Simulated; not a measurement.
# Calculated records

```cif
data_ru2rh3
_symmetry_space_group_name_H-M 'P-3m1'
_symmetry_Int_Tables_number 164
_cell_length_a 4.1415
_cell_length_b 4.1415
_cell_length_c 5.1286
_cell_angle_alpha 90.000
_cell_angle_beta 90.000
_cell_angle_gamma 120.000
_cell_volume 76.18
loop_
_atom_site_label
_atom_site_type_symbol
_atom_site_symmetry_multiplicity
_atom_site_Wyckoff_symbol
_atom_site_fract_x
_atom_site_fract_y
_atom_site_fract_z
_atom_site_occupancy
Rh1 Rh 2 d 0.66667 0.33333 0.37351 1
Rh2 Rh 1 a 0.00000 0.00000 0.00000 1
Ru1 Ru 2 d 0.66667 0.33333 0.86778 1
_calc_subject 'Ru2Rh3, from a guessed structure to a relaxed one'
_calc_method 'DFT, PBEsol, plane-wave PAW, files of the set soft_1, scalar-relativistic, no spin, cell and ions relaxed at zero pressure; PAW set soft_1'
_calc_program 'unnamed code'
_calc_settings 'cutoff 420 eV, 8×8×6 k-mesh, Fermi-Dirac occupations, smearing width 0.05 eV, PAW set soft 1'
_calc_cost '1 run, 24 s in all on 4 threads of Arm Neoverse V1, shared host (the runs of this entry)'
_calc_notes 'The runs have no spin, and magnetism wasn’t tested.'
_calc_space_group_relaxed 'P-3m1'
_calc_conventional_cell 'a = 4.141, b = 4.141, c = 5.129 Å; α = 90.0°, β = 90.0°, γ = 120.0°'
_calc_volume_per_atom '15.24 Å³ (guess 12.48)'
```

[Logs are printed without paths, hosts, clocks, repeated set-up lines and the standing remarks that a program may print on its own settings, such as how far it seeks lower states.]

[Hosts, paths, dates, database ids (printed as entryN), source tags and the programs' standing remarks are cut or masked in the printed files.]
